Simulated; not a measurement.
### 1T-BiSCl bilayer (AA) in a perpendicular field

The cell holds 6 atoms: 2 Cl, 2 Bi and 2 S. Cell: a = 4.018 Å, b = 4.018 Å, c = 27.203 Å, α = 90.0°, β = 90.0°, γ = 120.0°. Regions: layer 1: 1T-BiSCl, 3 atoms (1 Cl, 1 Bi and 1 S); layer 2: 1T-BiSCl, 3 atoms (1 Cl, 1 Bi and 1 S). Vacuum lies along c.

```
method                                                  : plane-wave DFT, PBE-D3(BJ), built-in PAW (and 3 further levels or steps)
program                                                 : unnamed code
settings of one run                                     : cutoff 420 eV, 12×12×1 k-mesh, smearing width 0.05 eV, 2 layers, stack 1T-BiSCl bilayer (AA)
cost                                                    : 11 runs, 4.6 min in all on 4 threads of Intel Xeon Platinum 8488C (Sapphire Rapids), shared host (the runs of this entry)
notes                                                   : The program’s warnings: xc potential rough in thin density. Semilocal functionals give gaps that are too small, and excitons are not included. The field series itself is without spin-orbit coupling.
gap without field                                       : 1.58 eV
ionisation energy, upper face                           : 6.36 eV
electron affinity, upper face                           : 4.79 eV
step between the vacuum levels                          : -0.596 eV
equivalent conductor thickness, atoms held              : 9.37 Å
largest split over 2k that stays linear in k at 0.1 V/Å : 1.42 eV Å
```

The induced dipole equals that of a perfect conductor 9.37 Å thick, while the outer atoms lie 9.20 Å apart; an out-of-plane ε follows only once a thickness t is chosen, by 1 − 1/ε = 9.37 Å / t. The two faces differ: the vacuum level above lies 0.60 eV lower than the one below.

[Logs are printed without paths, hosts, clocks, repeated set-up lines and the standing remarks that a program may print on its own settings, such as how far it seeks lower states.]

[Hosts, paths, dates, database ids (printed as entryN), source tags and the programs' standing remarks are cut or masked in the printed files.]

[Maps of the electrostatic potential energy from the program leave out the sawtooth potential of an applied field or a dipole correction, so their vacuum need not be flat; planar profiles and work functions include it.]
